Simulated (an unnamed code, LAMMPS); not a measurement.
# Charge trapping in glassy 29BaO-71TiO2 (mol %) (65 atoms), part 2 of 5

Aim: add and remove one electron in glassy 29BaO-71TiO2 (mol %) (65 atoms), with atoms held and relaxed, and read trapping energy and localisation.

unnamed code; Kohn-Sham DFT, LDA, PAW (set soft_1), plane waves.

The cell: 7 Ba, 17 Ti and 41 O. The quench rate of 10 K/ps far exceeds what a furnace or splat quench reaches. The network of bonds at the start is that of the classical potential that made the cell. The Brillouin zone is sampled at Γ only, in a cell whose shortest periodic width is 10 Å. No spin–orbit coupling is included.

So far. Step 2 (Single point at the start): The r.m.s. force at the start is 0.58 eV/Å. Step 3 (Relaxation): The relaxation converged after 20 steps, 3.86 eV below its start, with a largest force component of 0.048 eV/Å.

### Step 4. Single point at the relaxed geometry

The electronic structure is read at the final geometry, in a run of its own.

Contents of input.yaml:

```yaml
crystal:
  lattice:
    - [9.83355, 0.0, 0.0]
    - [0.0, 9.83355, 0.0]
    - [0.0, 0.0, 9.83355]
  atoms:
    - { symbol: Ba, position: [0.95773, 0.67348, 0.60295] }
    - { symbol: Ba, position: [0.34184, 0.67037, 0.09757] }
    - { symbol: Ba, position: [0.41446, 0.25377, 0.68282] }
    - { symbol: Ba, position: [0.99857, 0.17183, 0.71258] }
    - { symbol: Ba, position: [0.14452, 0.24054, 0.3729] }
    - { symbol: Ba, position: [0.73777, 0.80164, 0.10372] }
    [... 53 atom lines left out ...]
    - { symbol: O, position: [0.85306, 0.82275, 0.84056] }
    - { symbol: O, position: [0.93604, 0.90052, 0.42245] }
    - { symbol: O, position: [0.01307, 0.03274, 0.92514] }
    - { symbol: O, position: [0.23175, 0.10583, 0.57484] }
    - { symbol: O, position: [0.43516, 0.94253, 0.46392] }
    - { symbol: O, position: [0.87682, 0.23887, 0.20988] }
kpoints:
  mp_grid: { grid: [1, 1, 1] }
hamiltonian:
  xc: lda
  pseudopotentials: { kind: paw, paw: { folder: soft_1 }, xc_functional: pbe }
scf:
  occupations: { method: fixed }
output:
  forces: true
  stress: true
  populations: intrinsic
  dos:
    method: { smearing: { sigma: 0.1 } }
    de: 0.1
    projected: { site_lists: { Ba: [Ba], O: [O], Ti: [Ti] } }
  eigenvalues: true
  write_density: true
  write_potential: true
  volumetric_format: npy
```

Started as:

```console
dft run input.yaml --threads 4 --pin off --max-ram 8192MiB --backend cpu --events-out ev --progress --plain --runs-dir out
```

Numbers of over 12 decimals in the logs are rounded to 6 here.

The log of the run:

```text
[...]
Crystal: 65 atoms, lattice volume = 950.892 Å³
Basis set: ecut = 420 eV, 18805 PW (Γ)
Bands: 325, of which v1, the nominal top of the filled ones, is band 260 counted from 1 (259 counted from 0)
Symmetry: 1 space group operations
[...]
k-points: 1
[...]
SCF iter   1: F=—  HF=-104986.371578 eV  |F-HF|=—  |Δ(HF+E_count)|=         —  Δρ=4.85e-2  dr2=3.86e1  ethr=3.10e-3  ⟨swp⟩=5.0  Hψ=1015  notcnv=0  defer=61
[...]
SCF iter  17: F=-104974.913511 eV  HF=-104974.913511 eV  |F-HF|=2.17e-9  |Δ(HF+E_count)|=   1.77e-8  Δρ=1.82e-6  dr2=4.49e-8  ethr=1.92e-11  ⟨swp⟩=15.0  Hψ=2474  notcnv=0
SCF 1 converged in 17 iterations: F = -104974.913511 eV  dr2 = 4.49e-8
[...]
SCF converged after 17 iterations
Free energy (F): -104974.913511 eV
[...]
Internal energy: -104974.913511 eV  (E = F + TS)
E sigma→0 (E₀):  -104974.913511 eV
Fermi energy:    6.262286 eV
[...]
--- Forces (eV/Å), atoms counted from 1 ---
  atom   1  Ba    -0.00191563    -0.00193880    -0.00553710
  atom   2  Ba    -0.00374337    -0.00176029     0.00409145
  atom   3  Ba     0.01665756    -0.01408544     0.01588212
  atom   4  Ba     0.00410703    -0.00347124    -0.00537861
  atom   5  Ba     0.01058853    -0.00321298     0.00862318
  atom   6  Ba     0.01352176    -0.00112737     0.01372049
  atom   7  Ba     0.00266721    -0.00050973     0.00976677
  atom   8  Ti    -0.00671551     0.01298467     0.00842609
  atom   9  Ti     0.02193320     0.01610598    -0.01341831
  atom  10  Ti    -0.01421733    -0.00327739     0.02405971
  atom  11  Ti     0.01798159     0.00743593     0.00564788
  atom  12  Ti    -0.00693730    -0.00663006    -0.01400104
  atom  13  Ti    -0.04816418    -0.01271628     0.02087898
  atom  14  Ti     0.01876648     0.01257641     0.01058787
[...]
atom  64  O      0.00384585     0.01005926     0.01157018
  atom  65  O      0.00241445     0.00114774     0.00304955
  max |Σ_I F_I| component: 7.26e-5 eV/Å
--- Stress (GPa, compression-positive) ---
       -6.736613       2.000856      -0.489094
        2.000856      -3.465962      -1.597392
       -0.489094      -1.597392      -4.068535
  P = ⅓ Tr σ = -4.7570 GPa (-47.570 kbar)
--- Band table (eV) ---
[...]
--- intrinsic populations: 65 sites ---
  site symbol       q [e]
     0     Ba      8.2128
     1     Ba      8.2165
     2     Ba      8.1957
[...]
64      O      6.8499
  spilling = -0.000000 (of n_electrons = 520.000000)
```

Run time: 16 s. Hardware: 4 threads of Arm Neoverse V2, shared host; peak memory 1.2 GiB.

The run gave:

```
free energy                                      : -104974.9135 eV
free energy per atom                             : -1614.9987 eV/atom
SCF cycles                                       : 17
pressure                                         : -4.757 GPa
r.m.s. force component                           : 0.01145 eV/Å
longest force                                    : 0.05401 eV/Å
Fermi energy                                     : 6.262 eV
gap (highest filled to lowest empty level) : 2.803 eV
```

Intrinsic-atomic-orbital charges by element and coordination:

| element | coordination | atoms | mean charge (e) | spread | least | most |
| --- | --- | --- | --- | --- | --- | --- |
| Ba | all | 7 | 1.79 | 0.0074 | 1.78 | 1.80 |
| Ba | 6 | 1 | 1.80 | 0 | 1.80 | 1.80 |
| Ba | 7 | 1 | 1.79 | 0 | 1.79 | 1.79 |
| Ba | 8 | 1 | 1.78 | 0 | 1.78 | 1.78 |
| Ba | 9 | 4 | 1.79 | 0.004 | 1.78 | 1.79 |
| O | all | 41 | -0.817 | 0.0767 | -1.09 | -0.676 |
| O | 2 | 3 | -0.725 | 0.039 | -0.771 | -0.676 |
| O | 3 | 18 | -0.780 | 0.0488 | -0.907 | -0.719 |
| O | 4 | 18 | -0.859 | 0.0717 | -1.09 | -0.777 |
| O | 5 | 2 | -0.916 | 0.0161 | -0.932 | -0.9 |
| Ti | all | 17 | 1.23 | 0.0183 | 1.20 | 1.27 |
| Ti | 4 | 3 | 1.23 | 0.016 | 1.22 | 1.25 |
| Ti | 5 | 11 | 1.23 | 0.0209 | 1.20 | 1.27 |
| Ti | 6 | 3 | 1.23 | 0.0053 | 1.23 | 1.24 |

Density of states as counts of states in windows of 1 eV (from the Fermi level), total and the larger projections:

| from (eV) | to (eV) | total | O p | Ti d | Ba p |
| --- | --- | --- | --- | --- | --- |
| -14 | -11 | 0.0 | 0.0 | 0.0 | 0.0 |
| -11 | -10 | 27.3 | 1.1 | 0.2 | 25.4 |
| -10 | -9 | 14.7 | 0.7 | 0.1 | 13.4 |
| -9 | -5 | 0.0 | 0.0 | 0.0 | 0.0 |
| -5 | -4 | 7.4 | 5.3 | 1.6 | 0.0 |
| -4 | -3 | 71.7 | 51.3 | 16.6 | 0.5 |
| -3 | -2 | 59.0 | 46.6 | 9.2 | 0.6 |
| -2 | -1 | 55.8 | 47.8 | 5.4 | 0.5 |
| -1 | 0 | 50.4 | 46.3 | 2.5 | 0.3 |
| 0 | 1 | 1.6 | 1.5 | 0.1 | 0.0 |
| 1 | 2 | 0.0 | 0.0 | 0.0 | 0.0 |
| 2 | 3 | 6.0 | 0.5 | 5.2 | 0.0 |
| 3 | 4 | 44.1 | 5.5 | 35.7 | 0.0 |
| 4 | 5 | 50.4 | 9.2 | 34.8 | 0.0 |

With fixed occupations the program's Fermi level is the highest filled level; weight inside the gap is the broadening of levels at its edges.

Between -26 and -14 eV lie 96 more states.

The stored curve holds about 384 of the 520 electrons; the rest, give or take the few that broadening carries across the Fermi level, lie in deeper levels below its range.

The levels nearest the highest filled one (over half full), pooled over k-points and spins:

| level less the highest filled one (eV) | occupation |
| --- | --- |
| -0.355 | 2 |
| -0.273 | 2 |
| -0.224 | 2 |
| -0.113 | 2 |
| -0.0959 | 2 |
| 0 | 2 |
| 2.80 | 0 |
| 2.90 | 0 |
| 2.96 | 0 |
| 3.00 | 0 |
| 3.10 | 0 |
| 3.15 | 0 |

Electrostatic potential energy in the bc plane at fractional x = 0.406, with atoms of Ba and Ti and O within 0.2 Å of it. With pseudopotentials it is smooth inside the atoms' cores, unlike the true potential.

Values in eV, 13 rows by 16 columns, each cell a mean:
```
-29 -11 -32 -14   9   9  11  13  10   9   8   8  10   8 -15 -35
-18   4   2   7  10  10  12   9 -19  -7  11  12  12  10  -6 -25
  0  10   7  -2  -5   3  10  10  -3   2   9  11  13  12   4 -16
 -8   9  -5 -32 -35 -19   6  11  11  10  11  12  12  12  -4 -31
  9   9  -5 -32 -35 -18   6  11   5   4  12  13  12  10   7   2
  9  11   7  -1  -4   4  10  12   5   3  10  12  12  10   6   4
  6  12  12  11  10  -4  -4  10   5   0   6  11  13  12 -10 -23
  2   9  12  12  10  -5  -7   7   6   3   8  12  13  12  -1 -14
-28  -7  -5  -6   5 -17 -25  -5   7   5  11  12  12  11   2 -23
-32 -11 -25 -25   2 -13 -21  -3   9  10   9   9  10  10   1 -27
  0   8   8   8  11   0 -14   4   9   4  -7  -5   6  10   4  -1
 11  12  12  12  10 -10 -32  -4   8  -7 -32 -28  -1   9  -6   0
 -1   7  -3   5   9   7   5  11  10   1 -14 -11   4   9   4  -6
```
Columns run along b (9.8 Å; values clipped at the 3rd and 97th percentile), rows up along c (9.8 Å). Atoms in or near the plane, at fractional coordinates: Ba at (0.25, 0.68), Ti at (0.97, 0.93), Ti at (0.00, 0.29), O at (0.39, 0.12), O at (0.18, 0.27), O at (0.16, 0.96), O at (0.96, 0.74).

Valence density in the bc plane at fractional x = 0.406, with atoms of Ba and Ti and O within 0.2 Å of it. It is the smooth field of the valence electrons, not physical close to the nuclei.

Values in units of 1e0 e/Å³, 13 rows by 16 columns, each cell a mean:
```
4.0 1.6 5.5 2.4 0.2 0.1 0.1 0.1 0.3 0.3 0.1 0.1 0.1 0.1 1.2 7.2
1.9 0.4 0.9 0.5 0.1 0.0 0.1 0.5 2.7 1.7 0.2 0.1 0.0 0.1 0.6 3.5
1.0 0.1 0.2 0.4 0.5 0.2 0.1 0.3 1.3 0.9 0.2 0.0 0.0 0.1 0.8 2.6
1.8 0.2 0.5 1.1 1.0 0.9 0.2 0.1 0.2 0.2 0.1 0.0 0.0 0.1 1.5 5.6
0.3 0.1 0.5 1.1 1.0 0.9 0.2 0.2 0.8 0.8 0.2 0.0 0.0 0.1 0.3 0.7
0.2 0.1 0.1 0.4 0.5 0.4 0.2 0.2 0.7 0.7 0.2 0.1 0.0 0.1 0.3 0.5
0.6 0.1 0.0 0.0 0.3 1.4 1.4 0.3 0.2 0.3 0.1 0.1 0.1 0.2 2.0 3.5
0.6 0.1 0.1 0.1 0.3 1.3 1.4 0.3 0.4 0.6 0.2 0.1 0.0 0.1 1.2 2.2
4.6 0.9 1.7 1.7 0.4 1.6 2.8 0.5 0.5 0.8 0.3 0.0 0.0 0.0 0.3 3.0
5.8 1.3 4.0 4.3 0.7 1.2 2.1 0.4 0.1 0.2 0.1 0.1 0.0 0.0 0.3 3.7
0.4 0.2 0.5 0.5 0.2 1.0 2.3 0.7 0.1 0.2 0.6 0.6 0.2 0.2 0.8 0.8
0.2 0.1 0.1 0.1 0.2 2.0 5.7 1.5 0.2 0.6 1.3 1.2 0.5 0.4 1.5 1.1
0.4 0.5 1.4 0.7 0.2 0.4 0.6 0.2 0.1 0.3 0.8 0.7 0.2 0.1 0.4 0.8
```
Columns run along b (9.8 Å), rows up along c (9.8 Å). Atoms in or near the plane, at fractional coordinates: Ba at (0.25, 0.68), Ti at (0.97, 0.93), Ti at (0.00, 0.29), O at (0.39, 0.12), O at (0.18, 0.27), O at (0.16, 0.96), O at (0.96, 0.74).

The highest filled and lowest empty levels differ by 2.80 eV (at Γ alone); a local or semilocal functional tends to put such gaps too low. In a disordered cell it changes from sample to sample, and tail or defect levels can set it. Mean intrinsic-atomic-orbital charges: Ba +1.79, O -0.82, Ti +1.23 e. The largest share in the top eV of filled states is O p (93 % of the projected weight), and in the lowest eV of empty states Ti d (86 % of the projected weight).

### Step 5. An extra electron, atoms held

The electron count changes by one with the atoms held: a vertical process, on a uniform background, with spin and a narrow Fermi–Dirac smearing. Its energy against the neutral cell hangs on the program's zero of potential.

Contents of input.yaml:

```yaml
crystal:
  lattice:
    - [9.83355, 0.0, 0.0]
    - [0.0, 9.83355, 0.0]
    - [0.0, 0.0, 9.83355]
  atoms:
    [... the 65 atom lines of step 4 ...]
total_charge: -1
kpoints:
  mp_grid: { grid: [1, 1, 1] }
hamiltonian:
  xc: lda
  pseudopotentials: { kind: paw, paw: { folder: soft_1 }, xc_functional: pbe }
scf:
  occupations: { method: fermi_dirac, width: 0.01 }
  lower_state_search: "off"
output:
  forces: true
  stress: true
  populations: true
  dos:
    method: { smearing: { sigma: 0.1 } }
    de: 0.1
    projected: { site_lists: { Ba: [Ba], O: [O], Ti: [Ti] } }
  eigenvalues: true
  write_density: true
  write_potential: true
  volumetric_format: npy
magnetization:
  spin_polarized: true
  initial_magnetization: 1
```

The log of the run:

```text
[...]
Crystal: 65 atoms, lattice volume = 950.892 Å³
Basis set: ecut = 420 eV, 18805 PW (Γ)
Bands: 326, of which v1, the nominal top of the filled ones, is band 261 counted from 1 (260 counted from 0)
Symmetry: 1 space group operations
[...]
k-points: 1
[...]
Starting moments: Σ|m| = 1 μB on 65 of 65 sites
[...]
SCF iter   1: F=—  HF=-104977.022635 eV  |F-HF|=—  |Δ(HF+E_count)|=         —  Δρ=2.50e-2 (↑2.50e-2 ↓2.43e-2)  dr2=4.03e1  dr2_m=9.67e-2  M=1.000 μB ∫|m|=1.042 μB  β_m=1.00  ethr=3.10e-3  ⟨swp⟩=6.0  Hψ=2492  notcnv=0  defer=24
[...]
spin=Collinear: Resta preconditioning applied to the charge; magnetization (m = ρ↑ − ρ↓) channel mixes plain (no charge-response kernel on spin).
SCF iter   2: F=—  HF=-104972.249632 eV  |F-HF|=—  |Δ(HF+E_count)|=         —  Δρ=1.84e-2 (↑1.84e-2 ↓1.71e-2)  dr2=2.13e1  dr2_m=9.73e-2  M=0.386 μB ∫|m|=0.478 μB  β_m=0.30  ethr=3.10e-3  ⟨swp⟩=2.0  Hψ=766  notcnv=0  defer=114
[...]
spin=Collinear: Kerker preconditioning applied to the charge; magnetization (m = ρ↑ − ρ↓) channel mixes plain (no charge-response kernel on spin).
SCF iter   3: F=—  HF=-104970.740807 eV  |F-HF|=—  |Δ(HF+E_count)|=    1.51e0  Δρ=1.36e-2 (↑1.36e-2 ↓1.36e-2)  dr2=1.54e1  dr2_m=8.24e-3  M=0.986 μB ∫|m|=1.030 μB  β_m=0.30  ethr=3.10e-3  ⟨swp⟩=2.0  Hψ=556  notcnv=0  defer=114
SCF iter   4: F=—  HF=-104968.912681 eV  |F-HF|=—  |Δ(HF+E_count)|=    1.83e0  Δρ=1.17e-2 (↑1.17e-2 ↓8.88e-3)  dr2=1.02e1  dr2_m=1.15e-1  M=0.812 μB ∫|m|=0.892 μB  β_m=0.30  ethr=2.95e-3  ⟨swp⟩=2.0  Hψ=669  notcnv=0  defer=108
[...]
SCF iter   8: F=—  HF=-104965.731303 eV  |F-HF|=—  |Δ(HF+E_count)|=   5.58e-2  Δρ=1.93e-3 (↑1.93e-3 ↓1.66e-3)  dr2=2.30e-1  dr2_m=1.05e-2  M=0.998 μB ∫|m|=1.092 μB  β_m=0.30  ethr=8.94e-5  ⟨swp⟩=2.0  Hψ=680  notcnv=0  defer=98
[...]
spin-set hold released at iteration 8 (site moments contracting): the magnetisation degrees of freedom join the quasi-Newton model from the next iteration; the mixer history was flushed
SCF iter   9: F=—  HF=-104965.733516 eV  |F-HF|=—  |Δ(HF+E_count)|=   2.21e-3  Δρ=1.29e-3 (↑1.19e-3 ↓1.29e-3)  dr2=1.62e-1  dr2_m=3.40e-3  M=0.998 μB ∫|m|=1.100 μB  β_m=0.61  ethr=4.42e-5  ⟨swp⟩=2.5  Hψ=585  notcnv=0  defer=98
[...]
SCF iter  11: F=—  HF=-104965.726843 eV  |F-HF|=—  |Δ(HF+E_count)|=   1.63e-2  Δρ=7.53e-4 (↑7.53e-4 ↓7.27e-4)  dr2=7.56e-2  dr2_m=9.21e-4  M=0.998 μB ∫|m|=1.121 μB  β_m=0.44  ethr=3.11e-5  ⟨swp⟩=4.5  Hψ=927  notcnv=0  defer=102
[...]
SCF iter  27: F=-104965.719249 eV  HF=-104965.719249 eV  |F-HF|=7.51e-9  |Δ(HF+E_count)|=  2.33e-10  Δρ=6.53e-7 (↑6.53e-7 ↓1.92e-7)  dr2=9.64e-9  dr2_m=8.44e-10  M=0.997 μB ∫|m|=1.150 μB  β_m=0.55  ethr=2.76e-12  ⟨swp⟩=4.0  Hψ=2958  notcnv=0
SCF iter  28: F=-104965.719249 eV  HF=-104965.719249 eV  |F-HF|=4.99e-9  |Δ(HF+E_count)|=  1.46e-11  Δρ=4.66e-7 (↑4.66e-7 ↓1.39e-7)  dr2=6.28e-9  dr2_m=3.73e-10  M=0.997 μB ∫|m|=1.150 μB  ethr=1.85e-12  ⟨swp⟩=4.0  Hψ=2704  notcnv=0
SCF 1 converged in 28 iterations: F = -104965.719249 eV  dr2 = 6.28e-9
[...]
SCF converged after 28 iterations
Magnetization: 0.9965 μB (260.9983 up, 260.0017 down)
Absolute magnetization: 1.1508 μB (∫|ρ↑−ρ↓|, with the PAW one-centre terms)
[...]
Per-site moments (μB) at R_I (Å): [(0.000981413, 1.145302), (0.00105742, 1.111564), (0.00111761, 1.046566), (0.000329476, 1.032082), (0.000805561, 1.046312), [...]
Free energy (F): -104965.719249 eV
[...]
Internal energy: -104965.708464 eV  (E = F + TS)
E sigma→0 (E₀):  -104965.713856 eV
Entropy (-TS):   -0.010785 eV (-0.166 meV/atom)
Fermi energy:    9.286848 eV
[...]
Σ components = -104965.719249   (vs F -104965.719249, Δ=0.00e0)
--- Forces (eV/Å), atoms counted from 1 ---
  atom   1  Ba     0.06536089    -0.06272503     0.04338521
  atom   2  Ba    -0.08997908    -0.11091619    -0.01980340
  atom   3  Ba    -0.09400660     0.00124219     0.13809146
  atom   4  Ba     0.08298236     0.03842389     0.06959747
[...]
atom  65  O     -0.16721572     0.04341720     0.15165129
  max |Σ_I F_I| component: 2.50e-5 eV/Å
--- Stress (GPa, compression-positive) ---
       -6.996944       1.899175      -0.562036
        1.899175      -3.786772      -1.604599
       -0.562036      -1.604599      -4.318300
  P = ⅓ Tr σ = -5.0340 GPa (-50.340 kbar)
--- Band table (eV) ---
[...]
--- Löwdin populations: 65 sites ---
  site symbol       q [e]    m [muB]
     0     Ba      8.2192     0.0024
     1     Ba      8.2244     0.0061
     2     Ba      8.1972     0.0002
[...]
64      O      6.7823     0.0018
  spilling = 0.006362 (of n_electrons = 521.000000)
```

It took 45 s on 4 threads; peak memory 1.9 GiB; 3 min of CPU time.

An extra electron, atoms held: the energy stands 9.19 eV above that of the reference, with a moment of 1.00 μB.

The levels nearest the highest filled one (over half full), pooled over k-points and spins:

| level less the highest filled one (eV) | occupation |
| --- | --- |
| -3.07 | 1 |
| -3.00 | 1 |
| -3.00 | 1 |
| 0 | 0.786 |
| 0.0265 | 0.206 |
| 0.0646 | 0.006 |
| 0.0769 | 0.002 |
| 0.0985 | 0 |

Spin density in the bc plane at fractional x = 0.406, with atoms of Ba and Ti and O within 0.2 Å of it.

Ten even steps from '_' (-0.009 e/Å³) to '@' (0.057 e/Å³), each cell a mean:
```
@@++::______....::::..............................==@@##
##::..______....::................................::##@@
++::..............................................--++==
::::..............................................::::..
........................................................
......................................................__
........................................................
........................................................
........................................................
........................................................
........................................................
........................................................
....................................................__..
........................................................
........................................................
::::................::----::........................::::
++==..............--++----::........................--==
--::..............::==::............................::--
........................................................
........................................................
....................______..............................
....................______..............................
........................................................
----....__........................................::--..
```
Columns run along b (9.8 Å), rows up along c (9.8 Å). Atoms in or near the plane, at fractional coordinates: Ba at (0.25, 0.68), Ti at (0.97, 0.93), Ti at (0.00, 0.29), O at (0.39, 0.12), O at (0.18, 0.27), O at (0.16, 0.96), O at (0.96, 0.74).

(Part 2 of 5 ends here.)

[Logs are printed without paths, hosts, clocks, repeated set-up lines and the standing remarks that a program may print on its own settings, such as how far it seeks lower states.]

[Hosts, paths, dates, database ids (printed as entryN), source tags and the programs' standing remarks are cut or masked in the printed files.]
